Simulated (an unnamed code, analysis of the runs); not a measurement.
# (CH2)8 chain with thiolate ends, between Au electrodes: current against bias, fitted and tested on a withheld row

System: (CH2)8 chain with thiolate ends, between Au electrodes, 47 Au, 2 S, 8 C and 16 H in the cell. Electrodes: Au; the apex atoms were set 13.138 Å apart; the free molecule is SCCCCCCCCS. Cell as run: a = 8.825, b = 8.825, c = 27.212 Å, angles 90.0, 90.0, 60.0°, 73 atoms. From the study “A single-molecule junction: (CH2)8 chain with thiolate ends, between Au (111) faces with adatoms”.

Method: DFT PBE, plane waves, PAW; relaxation of a junction, electrodes held but for their tips; Landauer integrals over the computed T(E), interpolated linearly between its energies (unnamed code). Semilocal functionals put a molecule's frontier levels too near the Fermi level, so conductances off resonance usually come out too high. The mesh of 4 × 4 points across the current is coarse: where the lead's channel count steps, T(E) can show bumps that belong to the mesh. The free region is short: held atoms still bear up to 0.9 eV/Å after a relaxation. Spin-orbit coupling is left out, which matters for the bands of heavy atoms. A cell with an odd number of electrons ran without spin; a level of the scatterer near the Fermi level could split if spin were allowed. The cutoff lies under the value recommended for these files.

Current from the zero-bias T(E). The two levels move by half the bias each and T(E) is held rigid.

The table, with one value held back:

| bias (V) | current (μA) |
| --- | --- |
| 0 | 0.00000 |
| 0.1 | 0.00317 |
| 0.2 | 0.00683 |
| 0.3 | ? |
| 0.4 | 0.01572 |
| 0.5 | 0.02110 |
| 0.6 | 0.02821 |
| 0.7 | 0.03781 |
| 0.8 | 0.05016 |

**Question.** Fit the rows given and predict the current at bias = 0.3 V.

**Law.** With a transmission fixed at zero bias and a window split evenly, the current is odd in the bias: the first term is the conductance and the next ones follow the change of the transmission across the window. In symbols, I = c1 V + c3 V³ + c5 V⁵, with current in μA.

**Fit.** Least squares on 7 rows gives c1 = 0.0333502, c3 = 0.0292495 and c5 = 0.0259691.

```csv
bias (V),computed,fit,computed − fit
0.1,0.00317,0.003365,-0.000195
0.2,0.00683,0.006912,-0.000082
0.4,0.01572,0.015478,0.000242
0.5,0.02110,0.021143,-0.000043
0.6,0.02821,0.028347,-0.000137
0.7,0.03781,0.037742,0.000068
0.8,0.05016,0.050165,-0.000005
```

In this fit the linear term is a conductance of 4.3e-4 G₀ (G₀ = 77.48 μS).

**Prediction.** At bias = 0.3 V the law predicts 0.010858 μA. The computed value is 0.01110 μA, 0.000242 above the prediction (2.2 % of it). The row lies between fitted rows, so this is an interpolation. The miss is 1.8 times the rms residual of the fit, 0.000135.

Cost of the run (unnamed code, SCF, transmission and DOS, PBE, H16Au47C8S2, 73 atoms, k-mesh 4×4×1, cutoff 420 eV): 71 min of wall time on 16 threads of Arm Neoverse V2, shared host.

[Logs are printed without paths, hosts, clocks, repeated set-up lines and the standing remarks that a program may print on its own settings, such as how far it seeks lower states.]

[Hosts, paths, dates, database ids (printed as entryN), source tags and the programs' standing remarks are cut or masked in the printed files.]
